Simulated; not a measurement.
# Localised basis functions on diamond-structure Si, size series (64 atoms), part 2 of 2

Wanted: errors and times of a linear-scaling basis for diamond-structure Si, size series (64 atoms). A setting counts as converged where the r.m.s. difference of forces stays under 1 % of the r.m.s. force.

Kohn-Sham DFT, PBE, PAW (set soft_2), plane waves.

The cell: 64 Si. Sampling is at Γ alone, for a cell whose shortest periodic width is 11 Å.

So far. Step 12 (Support functions medium, radius 6.09 Å): Forces differ from the reference by 0.043 meV/Å r.m.s., 0.0053 % of their size, well within a tolerance of 1 %. It took 13 times the reference's time (shared host, so rough). The two runs also began from different starting densities, which bears on cycles and time. Step 14 (A run with a doubtful setting): The fault in the input: a cutoff far too low (basis.ecutwfc = "120 eV"). The fix is to take out basis.ecutwfc.

## 17. The first run in detail

The first run, on the default basis, asked for the full analyses, so its electronic structure is set out here.

Length of the force by element:

| element | coordination | atoms | mean length of the force (eV/Å) | spread | least | most |
| --- | --- | --- | --- | --- | --- | --- |
| Si | all | 64 | 1.29 | 0.547 | 0.303 | 3.33 |

The mean of these charges, 0.037 e, is only the charge that the projection spills.

Löwdin charges by element (they lack the spilled electrons, 0.037 e an atom on average):

```csv
element,coordination,atoms,mean charge (e),spread,least,most
Si,all,64,0.0373,0.0074,0.0218,0.0543
```

States in the cell by windows of 1 eV, zero at the Fermi level; the larger projections on atomic orbitals stand beside the total:

| from (eV) | to (eV) | total | Si p | Si s |
| --- | --- | --- | --- | --- |
| -10 | -9 | 17.2 | 4.7 | 12.5 |
| -9 | -8 | 7.0 | 2.8 | 4.1 |
| -8 | -7 | 34.5 | 15.5 | 18.8 |
| -7 | -6 | 2.6 | 1.9 | 0.7 |
| -6 | -5 | 24.0 | 13.6 | 10.2 |
| -5 | -4 | 16.8 | 16.0 | 0.7 |
| -4 | -3 | 47.2 | 40.5 | 6.3 |
| -3 | -2 | 20.7 | 20.5 | 0.1 |
| -2 | -1 | 50.2 | 49.5 | 0.1 |
| -1 | 0 | 5.0 | 4.8 | 0.0 |
| 0 | 1 | 20.3 | 12.3 | 5.5 |
| 1 | 2 | 14.1 | 6.2 | 6.7 |
| 2 | 3 | 37.3 | 23.7 | 6.3 |
| 3 | 4 | 27.0 | 15.2 | 3.3 |

With fixed occupations the program's Fermi level is the highest filled level.

Between -13 and -10 eV lie 29 more states.

The levels nearest the highest filled one (over half full), pooled over k-points and spins:

| level less the highest filled one (eV) | occupation |
| --- | --- |
| -1.18 | 2 |
| -1.15 | 2 |
| -1.11 | 2 |
| -0.152 | 2 |
| -0.082 | 2 |
| 0 | 2 |
| 0.444 | 0 |
| 0.474 | 0 |
| 0.517 | 0 |
| 0.54 | 0 |
| 0.583 | 0 |
| 0.617 | 0 |

ELF in the ac plane at fractional y = 0.000, with atoms of Si within 0.2 Å of it. It is the smooth field of the valence electrons, not physical close to the nuclei.

Values, 13 rows by 16 columns, each cell a mean:
```
0.48 0.71 0.33 0.09 0.06 0.21 0.65 0.56 0.47 0.64 0.28 0.07 0.06 0.24 0.68 0.53
0.53 0.55 0.55 0.57 0.51 0.54 0.53 0.53 0.44 0.46 0.50 0.51 0.51 0.52 0.52 0.54
0.07 0.23 0.67 0.55 0.45 0.71 0.39 0.10 0.06 0.23 0.65 0.52 0.48 0.70 0.32 0.08
0.03 0.18 0.62 0.50 0.43 0.67 0.32 0.05 0.03 0.23 0.66 0.50 0.41 0.66 0.30 0.04
0.31 0.40 0.56 0.60 0.55 0.58 0.46 0.36 0.35 0.48 0.63 0.63 0.57 0.61 0.45 0.35
0.58 0.75 0.41 0.13 0.09 0.27 0.68 0.63 0.60 0.75 0.41 0.14 0.12 0.31 0.70 0.69
0.34 0.62 0.31 0.03 0.02 0.21 0.61 0.38 0.35 0.65 0.28 0.03 0.02 0.17 0.59 0.41
0.61 0.66 0.33 0.19 0.20 0.33 0.63 0.65 0.64 0.70 0.40 0.20 0.16 0.28 0.61 0.67
0.22 0.33 0.61 0.67 0.64 0.66 0.37 0.22 0.23 0.37 0.62 0.67 0.62 0.66 0.42 0.26
0.02 0.20 0.62 0.42 0.35 0.63 0.29 0.03 0.02 0.17 0.60 0.45 0.36 0.64 0.32 0.04
0.10 0.27 0.67 0.61 0.58 0.75 0.40 0.15 0.12 0.28 0.69 0.66 0.51 0.74 0.43 0.15
0.54 0.58 0.46 0.38 0.36 0.45 0.63 0.64 0.59 0.64 0.53 0.49 0.39 0.45 0.57 0.62
0.42 0.66 0.30 0.05 0.04 0.23 0.66 0.46 0.39 0.69 0.34 0.07 0.04 0.19 0.63 0.49
```
Columns run along a (10.9 Å), rows up along c (10.9 Å). Atoms in or near the plane, at fractional coordinates: Si at (0.00, 0.99), Si at (0.25, 0.25), Si at (0.00, 0.50), Si at (0.25, 0.76), Si at (0.50, 0.00), Si at (0.75, 0.24), Si at (0.49, 0.50), Si at (0.75, 0.76).

Electrostatic potential energy in the ac plane at fractional y = 0.000, with atoms of Si within 0.2 Å of it. With pseudopotentials it is smooth inside the atoms' cores, unlike the true potential.

Ten even steps from '_' (-53 eV) to '@' (10 eV), each cell a mean:
```
__::##@@@@@@@@@@@@@@@@@@@@**::__..++%%@@@@@@@@@@@@@@@@@@##--__
==**%%@@@@@@@@@@@@@@@@@@@@%%##****%%@@@@@@@@@@@@@@@@@@@@%%##++
%%@@@@@@@@@@@@@@@@@@@@@@@@@@@@@@@@@@@@@@@@@@@@@@@@@@@@@@@@@@@@
@@@@@@@@@@@@%%####%%@@@@@@@@@@@@@@@@@@@@@@@@%%##%%@@@@@@@@@@@@
@@@@@@@@@@%%==::::++%%@@@@@@@@@@@@@@@@@@@@##--::--**@@@@@@@@@@
@@@@@@@@@@**::____::##@@@@@@@@@@@@@@@@@@%%++______==%%@@@@@@@@
@@@@@@@@@@##==....==%%@@@@@@@@@@@@@@@@@@%%**::__::**%%@@@@@@@@
@@@@@@@@@@@@%%####%%@@@@@@@@@@@@@@@@@@@@@@%%##**##%%@@@@@@@@@@
@@@@@@@@@@@@@@@@@@@@@@@@@@@@@@@@@@@@@@@@@@@@@@@@@@@@@@@@@@@@@@
%%%%@@@@@@@@@@@@@@@@@@@@@@@@%%%%%%@@@@@@@@@@@@@@@@@@@@@@@@@@%%
--++##@@@@@@@@@@@@@@@@@@@@##==::==##@@@@@@@@@@@@@@@@@@@@@@##==
__..++%%@@@@@@@@@@@@@@@@%%++______==%%@@@@@@@@@@@@@@@@@@%%==__
__..**%%@@@@@@@@@@@@@@@@%%**..__..++%%@@@@@@@@@@@@@@@@@@%%++..
++**%%@@@@@@@@@@@@@@@@@@@@%%**++**%%@@@@@@@@@@@@@@@@@@@@@@%%**
@@@@@@@@@@@@@@@@@@@@@@@@@@@@@@@@@@@@@@@@@@@@@@@@@@@@@@@@@@@@@@
@@@@@@@@@@@@@@%%%%@@@@@@@@@@@@@@@@@@@@@@@@@@@@@@@@@@@@@@@@@@@@
@@@@@@@@@@%%**----**%%@@@@@@@@@@@@@@@@@@@@%%**==++##@@@@@@@@@@
@@@@@@@@@@##::____::##@@@@@@@@@@@@@@@@@@%%**..____==%%@@@@@@@@
@@@@@@@@@@##--____--##@@@@@@@@@@@@@@@@@@%%**..____==%%@@@@@@@@
@@@@@@@@@@%%##++++##%%@@@@@@@@@@@@@@@@@@@@%%++==++##@@@@@@@@@@
@@@@@@@@@@@@@@@@@@@@@@@@@@@@@@@@@@@@@@@@@@@@@@%%%%@@@@@@@@@@@@
%%@@@@@@@@@@@@@@@@@@@@@@@@@@%%%%%%%%@@@@@@@@@@@@@@@@@@@@@@@@%%
==**%%@@@@@@@@@@@@@@@@@@@@##==::--**%%@@@@@@@@@@@@@@@@@@%%##==
__::**@@@@@@@@@@@@@@@@@@%%++..____==%%@@@@@@@@@@@@@@@@@@##--__
```
Columns run along a (10.9 Å; values clipped at the 3rd and 97th percentile), rows up along c (10.9 Å). Atoms in or near the plane, at fractional coordinates: Si at (0.00, 0.99), Si at (0.25, 0.25), Si at (0.00, 0.50), Si at (0.25, 0.76), Si at (0.50, 0.00), Si at (0.75, 0.24), Si at (0.49, 0.50), Si at (0.75, 0.76).

Löwdin charges run from +0.02 to +0.05 e, about a mean that is the spilled charge alone. The largest share in the top eV of filled states is Si p (100 % of the projected weight), and in the lowest eV of empty states Si p (59 % of the projected weight).

## 18. Local order

These statistics describe the geometry on which the runs were made.

Density 2.33 g/cm³, 20.02 Å³ an atom.

Pair distribution function in bins of 0.1 Å:

```csv
r (Å),total
2.05,0.00
2.15,0.10
2.25,2.53
2.35,5.96
2.45,2.77
2.55,0.16
2.65,0.00
2.75,0.00
2.85,0.00
2.95,0.00
3.05,0.00
3.15,0.00
3.25,0.00
3.35,0.00
3.45,0.00
3.55,0.00
3.65,0.33
3.75,3.52
3.85,6.49
3.95,2.47
4.05,0.15
4.15,0.00
4.25,0.00
4.35,0.68
4.45,4.08
4.55,3.93
4.65,0.74
4.75,0.00
4.85,0.00
4.95,0.00
5.05,0.00
5.15,0.00
5.25,0.13
5.35,0.97
5.45,1.63
5.55,0.49
5.65,0.03
5.75,0.28
5.85,1.94
5.95,2.60
6.05,0.63
6.15,0.00
6.25,0.00
6.35,0.00
```

Bonds by pair of elements; cutoffs follow the first minimum of g(r), held within bounds set by covalent radii, and pairs that aren't listed don't count as bonded:

```csv
pair A-B,cutoff (Å),bonds,mean length (Å),spread (Å),shortest (Å),B about A,A about B
Si-Si,2.83,128,2.35,0.068,2.16,4,4
```

How many atoms have how many bonded neighbours:

```csv
element,mean,4
Si,4,64
```

Rings of the network by King's shortest-path rule, up to 12 atoms, one path for each pair of neighbours; H, halogens, alkali and alkaline-earth atoms are left out, and the last column divides by all other atoms, bonded or not:

```csv
ring size (atoms),rings,per network atom
6,128,2
```

With the cutoffs above, all Si atoms have 4 bonded neighbours. All rings counted have 6 atoms.

A closer look about Si35, which bears the longest force: 10 atoms, nearest first, numbered in the order of the input, with positions taken from that point.

```csv
atom,x,y,z,distance (Å),bonds,Löwdin charge (e),Fx,Fy,Fz (eV/Å)
Si35,0.00,0.00,0.00,0.00,4,0.03,2.49,1.30,-1.78
Si6,-1.20,-1.26,1.29,2.16,4,0.05,-2.08,-1.32,0.22
Si8,-1.24,1.38,-1.46,2.36,4,0.04,0.47,0.50,-0.20
Si36,1.50,1.42,1.33,2.45,4,0.03,-0.40,-0.70,-0.61
Si34,1.41,-1.37,-1.57,2.52,4,0.03,0.22,1.36,1.31
Si15,-2.57,0.11,2.56,3.63,4,0.05,0.00,-0.74,0.94
Si5,-2.65,-2.60,-0.15,3.71,4,0.03,0.09,-0.82,1.48
Si41,0.02,-2.65,2.60,3.71,4,0.04,1.15,-0.28,0.28
Si57,0.08,2.76,2.57,3.77,4,0.04,0.22,0.46,0.26
Si21,-2.65,2.70,-0.16,3.79,4,0.03,0.18,0.45,0.73
```

The column of bonds counts only the pairs Si-Si within 2.83 Å; other neighbours, such as metal atoms beside each other in a compound, aren't counted, and periodic images can show an atom twice.

## 19. Results

| Item | Value |
| --- | --- |
| free energy per atom | -635.6525 eV/atom |
| density | 2.329 g/cm³ |
| pressure | 3.438 GPa |
| r.m.s. force component | 0.8084 eV/Å |
| gap (highest filled to lowest empty level) | 0.4435 eV |
| wall time of the 12 DFT runs | 7.9 min |

In words: Against plane waves at 750 eV, the forces differ by 0.094 meV/Å (0.012 %) with support functions medium, and by 0.013 meV/Å in the closest run (support functions high). At 64 atoms the fastest of the runs at a preset level, support functions low, takes 2.7 times the time of plane waves, in 8 SCF cycles against 7. Differences between support functions and plane waves include what basis error the plane-wave run still has. As the radius goes from 3.94 to 6.09 Å, the force difference goes from 0.20 to 0.043 meV/Å (not steadily; the least is 0.043 at 6.09 Å), and the time from 24 s to 2 min.

The highest filled and lowest empty levels differ by 0.444 eV at Γ alone; the mesh holds the band edges only if they fold onto it, so the gap at this level can be narrower or closed, while semilocal functionals tend to narrow gaps against experiment. With the cutoffs above, all Si atoms have 4 bonded neighbours.

What to keep in mind: The geometry was built by rule, was displaced at random and isn't relaxed at this level: its force components are 0.81 eV/Å r.m.s. The pressure of 3.4 GPa belongs to a cell and atoms that aren't relaxed at this level.

Wall times in the study that this comes from, which may hold more runs than are used here (Si, 64 atoms, k-mesh 1×1×1), all on 4 threads of Arm Neoverse V2, shared host:

| run | level | cutoff | runs | wall time |
| --- | --- | --- | --- | --- |
| SCF and DOS | PBE | 420 eV | 1 | 8.3 s |
| SCF | PBE | 750 eV | 1 | 9 s |
| SCF | PBE, medium-accuracy support functions | 420 eV | 7 | 24 s to 2 min each |
| SCF | PBE, low-accuracy support functions | 420 eV | 1 | 25 s |
| SCF | PBE, high-accuracy support functions | 420 eV | 1 | 78 s |
| SCF (altered settings) | PBE | 120 eV | 1 | 0.99 s |

[Logs are printed without paths, hosts, clocks, repeated set-up lines and the standing remarks that a program may print on its own settings, such as how far it seeks lower states.]

[Hosts, paths, dates, database ids (printed as entryN), source tags and the programs' standing remarks are cut or masked in the printed files.]
